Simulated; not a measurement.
# Dielectric response of CdO (001) films, part 3 of 5

Aim: the electronic and static ε of rocksalt CdO (001) from films of several thicknesses in a field.

Plane-wave DFT, PBE, built-in PAW.

So far. Step 6 (Response with the atoms held, 6 atoms, units 3): The induced dipole is that of a conductor 6.92 Å thick. Step 7 (Relaxing in the field, 6 atoms, field 0.05 V/Å): The dipole is 0.0231 e·Å.

**8. Relaxing in the field, 6 atoms, field -0.05 V/Å**

The opposite sign, again from the field-free geometry; the difference of the two cancels what relaxes without a field.

The input, input.yaml:

```yaml
crystal:
  lattice:
    - [3.32340187, 0.0, 0.0]
    - [0.0, 3.32340187, 0.0]
    - [0.0, 0.0, 22.7]
  atoms:
    - { symbol: Cd, position: [0.5, 0.5, 0.3941753121] }
    - { symbol: O, position: [0.0, 0.0, 0.3936709824] }
    - { symbol: Cd, position: [0.0, 0.0, 0.4999999865] }
    - { symbol: O, position: [0.5, 0.5, 0.5000000091] }
    - { symbol: Cd, position: [0.5, 0.5, 0.6058247054] }
    - { symbol: O, position: [0.0, 0.0, 0.6063290046] }
kpoints:
  mp_grid: { grid: [10, 10, 1] }
hamiltonian:
  xc: pbe
scf:
  occupations: { method: fermi_dirac, width: 0.03 }
  convergence: { dr2_threshold: 1.0e-10 }
efield:
  axis: 3
  dipole_correction: true
  ramp_position: 0.97
  ramp_width: 0.06
  amplitude: -0.05
relax:
  f_tol: 0.0006
  max_steps: 70
output:
  write_potential: true
  write_density: true
  volumetric_format: npy
```

Started as:

```
dft run input.yaml --threads 4 --pin off --max-ram 8192MiB --backend cpu --events-out ev --progress --plain --runs-dir out
```

Numbers of over 12 decimals in the logs are rounded to 6 here.

What it wrote:

```text
[...]
Crystal: 6 atoms, lattice volume = 250.721 Å³
Basis set: ecut = 420 eV, 4947 PW (Γ), exchange–correlation on 48×48×320 points (8 copies of the dense FFT grid, shifted against one another)
Bands: 47, of which v1, the nominal top of the filled ones, is band 39 counted from 1 (38 counted from 0)
Symmetry: 8 space group operations
k-points: 21 of 100
[...]
--- Relaxed structure (5 steps of the walk, 5 accepted, 0 SCFs on fresh bases) ---
  F+E_penalty+E_count = -26463.63341489 eV   max|allowed force component| = 7.832e-5 eV/Å
  atoms:
    - { symbol: Cd, position: [0.5, 0.5, 0.394099] }
    - { symbol: O, position: [0, 0.0, 0.393748] }
    - { symbol: Cd, position: [0, 0.0, 0.499966] }
    - { symbol: O, position: [0.5, 0.5, 0.500030] }
    - { symbol: Cd, position: [0.5, 0.5, 0.605753] }
    - { symbol: O, position: [0, 0.0, 0.606404] }
[key lines of the parts left out:]
SCF converged after 6 iterations
Free energy (F): -26463.633415 eV
Fermi energy:    0.645310 eV
Dipole field:    D = -0.016647 V/Å  (p = -0.023065 e·Å, saw-weighted, corrected)
```

Elapsed: 18 s, on 4 threads of Arm Neoverse V2, shared host; peak memory 0.62 GiB.

Hardly anything moved in the relaxation; the energy changed by under 0.2 meV an atom.

The relaxation took 5 steps and lowered the energy by 4.8e-5 eV; the largest force on the free atoms ends at 7.8e-5 eV/Å.

The dipole is -0.0231 e·Å.

**9. Response with the atoms relaxed, 6 atoms, units 3**

This step: plane-wave DFT, PBE, built-in PAW; response to a field along the normal, atoms relaxed.

The two relaxed runs give the static response.

This step gave:

| Item | Value |
| --- | --- |
| equivalent conductor thickness p/(ε₀AE) | 7.558 Å |

Local field over the applied field, running mean. From the potentials at -0.05 and 0.05 V/Å; running mean over 2.35 Å, taken twice. The local field over applied field by z:

```
z (Å)  local field over applied field
 3.97                           0.999
 4.40                           0.997
 4.82                           0.993
 5.11                           0.988
 5.53                           0.975
 5.96                           0.948
 6.38                           0.870
 6.81                           0.766
 7.09                           0.686
 7.52                           0.525
 7.95                           0.346
 8.37                           0.190
 8.80                          0.0987
 9.22                          0.0256
 9.51                        -0.00877
 9.93                         0.00161
10.36                          0.0319
10.78                          0.0565
11.21                          0.0517
11.49                          0.0517
11.92                          0.0565
12.34                          0.0319
12.77                         0.00161
13.19                        -0.00877
13.48                          0.0256
13.90                          0.0987
14.33                           0.190
14.76                           0.346
15.18                           0.525
15.61                           0.686
15.89                           0.766
16.32                           0.870
16.74                           0.948
17.17                           0.975
17.59                           0.988
17.88                           0.993
18.30                           0.997
18.73                           0.999
```

The induced dipole is that of a conductor 7.56 Å thick.

**10. Relaxing the film, 10 atoms, units 5**

This step: plane-wave DFT, PBE, built-in PAW.

System of this step: CdO (001), 5 units. The cell holds 10 atoms: 5 Cd and 5 O. Its edges and angles: a = 3.323 Å, b = 3.323 Å, c = 27.400 Å, α = 90.0°, β = 90.0°, γ = 90.0°. It derives from CdO (rocksalt CdO). Vacuum lies along c.

The next thickness, treated alike, so that differences show the interior and the faces cancel.

The input, input.yaml:

```yaml
crystal:
  lattice:
    - [3.32340187, 0.0, 0.0]
    - [0.0, 3.32340187, 0.0]
    - [0.0, 0.0, 27.4]
  atoms:
    - { symbol: Cd, position: [0.5, 0.5, 0.3284671533] }
    - { symbol: O, position: [0.0, 0.0, 0.3284671533] }
    - { symbol: Cd, position: [0.0, 0.0, 0.4142335766] }
    - { symbol: O, position: [0.5, 0.5, 0.4142335766] }
    - { symbol: Cd, position: [0.5, 0.5, 0.5] }
    - { symbol: O, position: [0.0, 0.0, 0.5] }
    - { symbol: Cd, position: [0.0, 0.0, 0.5857664234] }
    - { symbol: O, position: [0.5, 0.5, 0.5857664234] }
    - { symbol: Cd, position: [0.5, 0.5, 0.6715328467] }
    - { symbol: O, position: [0.0, 0.0, 0.6715328467] }
kpoints:
  mp_grid: { grid: [10, 10, 1] }
hamiltonian:
  xc: pbe
scf:
  occupations: { method: fermi_dirac, width: 0.03 }
  convergence: { dr2_threshold: 1.0e-09 }
efield:
  axis: 3
  dipole_correction: true
  ramp_position: 0.97
  ramp_width: 0.06
relax:
  f_tol: 0.003
  max_steps: 100
output:
  write_potential: true
  write_density: true
  volumetric_format: npy
```

What it wrote:

```text
[...]
Crystal: 10 atoms, lattice volume = 302.633 Å³
Basis set: ecut = 420 eV, 5955 PW (Γ), exchange–correlation on 48×48×384 points (8 copies of the dense FFT grid, shifted against one another)
Bands: 78, of which v1, the nominal top of the filled ones, is band 65 counted from 1 (64 counted from 0)
Symmetry: 8 space group operations
k-points: 21 of 100
[...]
- { symbol: Cd, position: [0, 0.0, 0.411463] }
    - { symbol: O, position: [0.500000, 0.500000, 0.411625] }
    - { symbol: Cd, position: [0.500000, 0.500000, 0.500000] }
    - { symbol: O, position: [0, 0.0, 0.500000] }
    - { symbol: Cd, position: [0, 0.0, 0.588537] }
    - { symbol: O, position: [0.500000, 0.500000, 0.588375] }
    - { symbol: Cd, position: [0.500000, 0.500000, 0.676084] }
    - { symbol: O, position: [0, 0.0, 0.676558] }
[key lines of the parts left out:]
SCF converged after 6 iterations
Free energy (F): -44106.502928 eV
Fermi energy:    2.737116 eV
Dipole field:    D = 0.000000 V/Å  (p = 0.000000 e·Å, saw-weighted, corrected)
Work function:   Φ+ = 4.7804 eV   Φ− = 4.7804 eV
```

The job ended after 45 s (4 threads; peak memory 0.95 GiB; 2.9 min of CPU time).

The steps of the relaxation:

```
step  energy less that of the first step (eV)  largest force component (eV/Å)
   1                                   0.0000                          0.2014
   2                                  -0.0411                          0.0602
   3                                  -0.0478                          0.0093
   4                                  -0.0479                          0.0043
   5                                  -0.0479                          0.0001
```

Forces are held to the 8 operations that the run works with; a distortion that breaks them can't arise in this run.

The atoms that moved most (Å):

```
atom     dx     dy      dz  length
  O2  0.000  0.000  -0.138   0.138
 O10  0.000  0.000   0.138   0.138
 Cd9  0.000  0.000   0.125   0.125
 Cd1  0.000  0.000  -0.125   0.125
 Cd3  0.000  0.000  -0.076   0.076
 Cd7  0.000  0.000   0.076   0.076
  O8  0.000  0.000   0.071   0.071
  O4  0.000  0.000  -0.071   0.071
```

The relaxation took 5 steps and lowered the energy by 0.048 eV; the largest force on the free atoms ends at 7.4e-5 eV/Å.

The work function of the upper face is 4.78 eV.

**11. The relaxed film, single point, 10 atoms, units 5**

The next thickness, treated alike, so that differences show the interior and the faces cancel.

input.yaml, the sections that differ from step 10:

```yaml
crystal:
  lattice:
    - [3.32340187, 0.0, 0.0]
    - [0.0, 3.32340187, 0.0]
    - [0.0, 0.0, 27.4]
  atoms:
    - { symbol: Cd, position: [0.5, 0.5, 0.3239163349] }
    - { symbol: O, position: [0.0, 0.0, 0.3234418693] }
    - { symbol: Cd, position: [0.0, 0.0, 0.4114629936] }
    - { symbol: O, position: [0.5, 0.5, 0.4116252046] }
    - { symbol: Cd, position: [0.5, 0.5, 0.5000000103] }
    - { symbol: O, position: [0.0, 0.0, 0.4999999917] }
    - { symbol: Cd, position: [0.0, 0.0, 0.5885369913] }
    - { symbol: O, position: [0.5, 0.5, 0.5883748076] }
    - { symbol: Cd, position: [0.5, 0.5, 0.6760836727] }
    - { symbol: O, position: [0.0, 0.0, 0.676558124] }
output:
  eigenvalues: true
  write_potential: true
  write_density: true
  volumetric_format: npy
  elf: true
# kpoints, hamiltonian, scf, efield: as in step 10
# relax: removed
```

What it wrote:

```text
[...]
Crystal: 10 atoms, lattice volume = 302.633 Å³
Basis set: ecut = 420 eV, 5955 PW (Γ)
Bands: 78, of which v1, the nominal top of the filled ones, is band 65 counted from 1 (64 counted from 0)
Symmetry: 8 space group operations
k-points: 21 of 100
[...]
k-point 0: bands = [... 61 lower, 1.2354, 1.2354, 1.3145, 1.3145, 2.4143, 3.3433, 4.6818, 5.9615, ... 9 higher]
  k-point 1: bands = [... 61 lower, 1.3878, 1.4633, 1.5002, 1.5488, 3.0917, 3.6781, 4.8457, 6.1019, ... 9 higher]
  k-point 2: bands = [... 61 lower, 1.7473, 1.7739, 1.8375, 1.8936, 4.2014, 4.4791, 5.2886, 6.4419, ... 9 higher]
  k-point 20: bands = [... 61 lower, 0.7118, 0.7568, 1.2333, 1.2416, 6.0173, 6.1994, 6.9163, 7.4710, ... 9 higher]
[key lines of the parts left out:]
SCF converged after 8 iterations
Free energy (F): -44106.502620 eV
Fermi energy:    2.737173 eV
Dipole field:    D = 0.000003 V/Å  (p = 0.000005 e·Å, saw-weighted, corrected)
Work function:   Φ+ = 4.7803 eV   Φ− = 4.7804 eV
```

Wall time 14 s (4 threads); peak memory 1 GiB; 55 s of CPU time.

The work function of the upper face is 4.78 eV.

**12. Single point, 10 atoms, units 5, field 0.1 V/Å**

input.yaml: that of step 11 with these lines changed.

```diff
@@ -22,3 +22,3 @@
   occupations: { method: fermi_dirac, width: 0.03 }
-  convergence: { dr2_threshold: 1.0e-09 }
+  convergence: { dr2_threshold: 1.0e-10 }
 efield:
@@ -28,4 +28,4 @@
   ramp_width: 0.06
+  amplitude: 0.1
 output:
-  eigenvalues: true
   write_potential: true
@@ -33,2 +33 @@
   volumetric_format: npy
-  elf: true
```

What it wrote:

```text
[...]
Crystal: 10 atoms, lattice volume = 302.633 Å³
Basis set: ecut = 420 eV, 5955 PW (Γ)
Bands: 78, of which v1, the nominal top of the filled ones, is band 65 counted from 1 (64 counted from 0)
Symmetry: 8 space group operations
k-points: 21 of 100
[...]
k-point 0: bands = [... 61 lower, 1.2343, 1.2343, 1.3177, 1.3177, 2.4134, 3.3432, 4.6815, 5.9600, ... 9 higher]
  k-point 1: bands = [... 61 lower, 1.3867, 1.4665, 1.4998, 1.5511, 3.0902, 3.6782, 4.8455, 6.1002, ... 9 higher]
  k-point 2: bands = [... 61 lower, 1.7485, 1.7729, 1.8411, 1.8950, 4.1978, 4.4803, 5.2886, 6.4400, ... 9 higher]
  k-point 20: bands = [... 61 lower, 0.7133, 0.7585, 1.2077, 1.2654, 6.0094, 6.2054, 6.9169, 7.4723, ... 9 higher]
[key lines of the parts left out:]
SCF converged after 13 iterations
Free energy (F): -44106.506148 eV
Fermi energy:    2.741401 eV
Dipole field:    D = 0.042151 V/Å  (p = 0.070496 e·Å, saw-weighted, corrected)
```

It took 17 s on 4 threads; peak memory 1 GiB; 67 s of CPU time.

The dipole is 0.0705 e·Å.

**13. Atoms held, 10 atoms, units 5, field -0.1 V/Å**

input.yaml: that of step 12 with these lines changed.

```diff
@@ -28,3 +28,3 @@
   ramp_width: 0.06
-  amplitude: 0.1
+  amplitude: -0.1
 output:
```

What it wrote:

```text
[...]
Crystal: 10 atoms, lattice volume = 302.633 Å³
Basis set: ecut = 420 eV, 5955 PW (Γ)
Bands: 78, of which v1, the nominal top of the filled ones, is band 65 counted from 1 (64 counted from 0)
Symmetry: 8 space group operations
k-points: 21 of 100
[...]
k-point 0: bands = [... 61 lower, 1.2343, 1.2343, 1.3177, 1.3177, 2.4134, 3.3432, 4.6815, 5.9600, ... 9 higher]
  k-point 1: bands = [... 61 lower, 1.3867, 1.4665, 1.4998, 1.5511, 3.0902, 3.6782, 4.8455, 6.1002, ... 9 higher]
  k-point 2: bands = [... 61 lower, 1.7485, 1.7729, 1.8411, 1.8950, 4.1978, 4.4803, 5.2886, 6.4400, ... 9 higher]
  k-point 20: bands = [... 61 lower, 0.7133, 0.7585, 1.2077, 1.2654, 6.0094, 6.2054, 6.9169, 7.4723, ... 9 higher]
[key lines of the parts left out:]
SCF converged after 13 iterations
Free energy (F): -44106.506148 eV
Fermi energy:    2.741401 eV
Dipole field:    D = -0.042151 V/Å  (p = -0.070496 e·Å, saw-weighted, corrected)
```

Wall time 17 s (4 threads); peak memory 1 GiB; 67 s of CPU time.

The dipole is -0.0705 e·Å.

**14. Response with the atoms held, 10 atoms, units 5**

This step: plane-wave DFT, PBE, built-in PAW; response to a field along the normal, atoms held.

Local field over the applied field, running mean. From the potentials at -0.1 and 0.1 V/Å; running mean over 2.35 Å, taken twice. Table of local field over applied field by z:

z (Å), local field over applied field and a bar:
```
      4.0      0.998 ##############################
      4.5      0.995 ##############################
      5.0      0.986 ##############################
      5.5      0.964 #############################
      6.0      0.917 ###########################
      6.5      0.833 #########################
      7.0      0.714 #####################
      7.5      0.564 ################
      8.0      0.406 ###########
      8.5      0.269 #######
      9.0      0.166 ####
      9.5      0.104 ##
     10.0      0.075 #
     10.5      0.064 #
     11.0      0.059 
     11.5      0.055 
     12.0      0.051 
     12.5      0.047 
     13.0      0.045 
     13.5      0.045 
     14.0      0.045 
     14.5      0.045 
     15.0      0.048 
     15.5      0.051 
     16.0      0.056 
     16.5      0.060 
     17.0      0.066 #
     17.5      0.079 #
     18.0      0.113 ##
     18.5      0.184 ####
     19.0      0.293 ########
     19.5      0.437 ############
     20.0      0.595 #################
     20.5      0.740 ######################
     21.0      0.853 #########################
     21.5      0.929 ############################
     22.0      0.970 #############################
     22.5      0.988 ##############################
     23.0      0.996 ##############################
```

The induced dipole is that of a conductor 11.55 Å thick.

**15. Relaxing in the field, 10 atoms, units 5, field 0.05 V/Å**

This step: plane-wave DFT, PBE, built-in PAW.

The same pair of relaxations in the field for this thickness.

input.yaml: that of step 13 with these lines changed.

```diff
@@ -28,3 +28,6 @@
   ramp_width: 0.06
-  amplitude: -0.1
+  amplitude: 0.05
+relax:
+  f_tol: 0.0006
+  max_steps: 70
 output:
```

What it wrote:

```text
[...]
Crystal: 10 atoms, lattice volume = 302.633 Å³
Basis set: ecut = 420 eV, 5955 PW (Γ), exchange–correlation on 48×48×384 points (8 copies of the dense FFT grid, shifted against one another)
Bands: 78, of which v1, the nominal top of the filled ones, is band 65 counted from 1 (64 counted from 0)
Symmetry: 8 space group operations
k-points: 21 of 100
[...]
- { symbol: O, position: [0, 0.0, 0.323382] }
    - { symbol: Cd, position: [0, 0.0, 0.411491] }
    - { symbol: O, position: [0.500000, 0.500000, 0.411598] }
    - { symbol: Cd, position: [0.500000, 0.500000, 0.500034] }
    - { symbol: O, position: [0, 0.0, 0.499965] }
    - { symbol: Cd, position: [0, 0.0, 0.588565] }
    - { symbol: O, position: [0.500000, 0.500000, 0.588349] }
    - { symbol: Cd, position: [0.500000, 0.500000, 0.676144] }
    - { symbol: O, position: [0, 0.0, 0.676500] }
[key lines of the parts left out:]
SCF converged after 6 iterations
Free energy (F): -44106.503865 eV
Fermi energy:    2.737188 eV
Dipole field:    D = 0.022416 V/Å  (p = 0.037489 e·Å, saw-weighted, corrected)
```

Run time: 53 s. Hardware: 4 threads; peak memory 0.94 GiB; 3.4 min of CPU time.

Hardly anything moved in the relaxation; the energy changed by under 0.2 meV an atom.

The relaxation took 6 steps and lowered the energy by 5.5e-5 eV; the largest force on the free atoms ends at 1.0e-4 eV/Å.

The dipole is 0.0375 e·Å.

**16. Field on, atoms free, 10 atoms, units 5, field -0.05 V/Å**

The opposite sign, again from the field-free geometry; the difference of the two cancels what relaxes without a field.

input.yaml: that of step 15 with these lines changed.

```diff
@@ -28,3 +28,3 @@
   ramp_width: 0.06
-  amplitude: 0.05
+  amplitude: -0.05
 relax:
```

What it wrote:

```text
[...]
Crystal: 10 atoms, lattice volume = 302.633 Å³
Basis set: ecut = 420 eV, 5955 PW (Γ), exchange–correlation on 48×48×384 points (8 copies of the dense FFT grid, shifted against one another)
Bands: 78, of which v1, the nominal top of the filled ones, is band 65 counted from 1 (64 counted from 0)
Symmetry: 8 space group operations
k-points: 21 of 100
[...]
- { symbol: O, position: [0, 0.0, 0.323500] }
    - { symbol: Cd, position: [0, 0.0, 0.411435] }
    - { symbol: O, position: [0.500000, 0.500000, 0.411651] }
    - { symbol: Cd, position: [0.500000, 0.500000, 0.499966] }
    - { symbol: O, position: [0, 0.0, 0.500035] }
    - { symbol: Cd, position: [0, 0.0, 0.588509] }
    - { symbol: O, position: [0.500000, 0.500000, 0.588402] }
    - { symbol: Cd, position: [0.500000, 0.500000, 0.676027] }
    - { symbol: O, position: [0, 0.0, 0.676618] }
[key lines of the parts left out:]
SCF converged after 6 iterations
Free energy (F): -44106.503865 eV
Fermi energy:    2.737188 eV
Dipole field:    D = -0.022416 V/Å  (p = -0.037490 e·Å, saw-weighted, corrected)
```

It took 53 s on 4 threads; peak memory 0.94 GiB.

No atom moved by 0.005 Å in the relaxation.

The relaxation took 6 steps and lowered the energy by 5.5e-5 eV; the largest force on the free atoms ends at 1.0e-4 eV/Å.

The dipole is -0.0375 e·Å.

**17. Response with the atoms relaxed, 10 atoms, units 5**

This step: plane-wave DFT, PBE, built-in PAW; response to a field along the normal, atoms relaxed.

Local field over the applied field, running mean. From the potentials at -0.05 and 0.05 V/Å; running mean over 2.35 Å, taken twice. The local field over applied field by z:

z (Å), local field over applied field and a bar from the least value:
```
      4.0      0.998 ##############################
      4.5      0.996 ##############################
      5.0      0.989 ##############################
      5.5      0.973 #############################
      6.0      0.931 ############################
      6.5      0.827 #########################
      7.0      0.695 #####################
      7.5      0.507 ###############
      8.0      0.299 #########
      8.5      0.147 #####
      9.0      0.050 ##
      9.5     -0.013 
     10.0      0.002 
     10.5      0.027 #
     11.0      0.035 #
     11.5      0.040 ##
     12.0      0.044 ##
     12.5      0.031 #
     13.0      0.020 #
     13.5      0.022 #
     14.0      0.021 #
     14.5      0.022 #
     15.0      0.033 #
     15.5      0.045 ##
     16.0      0.039 ##
     16.5      0.034 #
     17.0      0.022 #
     17.5     -0.003 
     18.0     -0.007 
     18.5      0.068 ##
     19.0      0.170 #####
     19.5      0.340 ##########
     20.0      0.549 #################
     20.5      0.724 ######################
     21.0      0.851 ##########################
     21.5      0.945 ############################
     22.0      0.977 #############################
     22.5      0.991 ##############################
     23.0      0.996 ##############################
```

The induced dipole is that of a conductor 12.28 Å thick.

[end of part 3 of 5]

[Logs are printed without paths, hosts, clocks, repeated set-up lines and the standing remarks that a program may print on its own settings, such as how far it seeks lower states.]

[Hosts, paths, dates, database ids (printed as entryN), source tags and the programs' standing remarks are cut or masked in the printed files.]

[Maps of the electrostatic potential energy from the program leave out the sawtooth potential of an applied field or a dipole correction, so their vacuum need not be flat; planar profiles and work functions include it.]
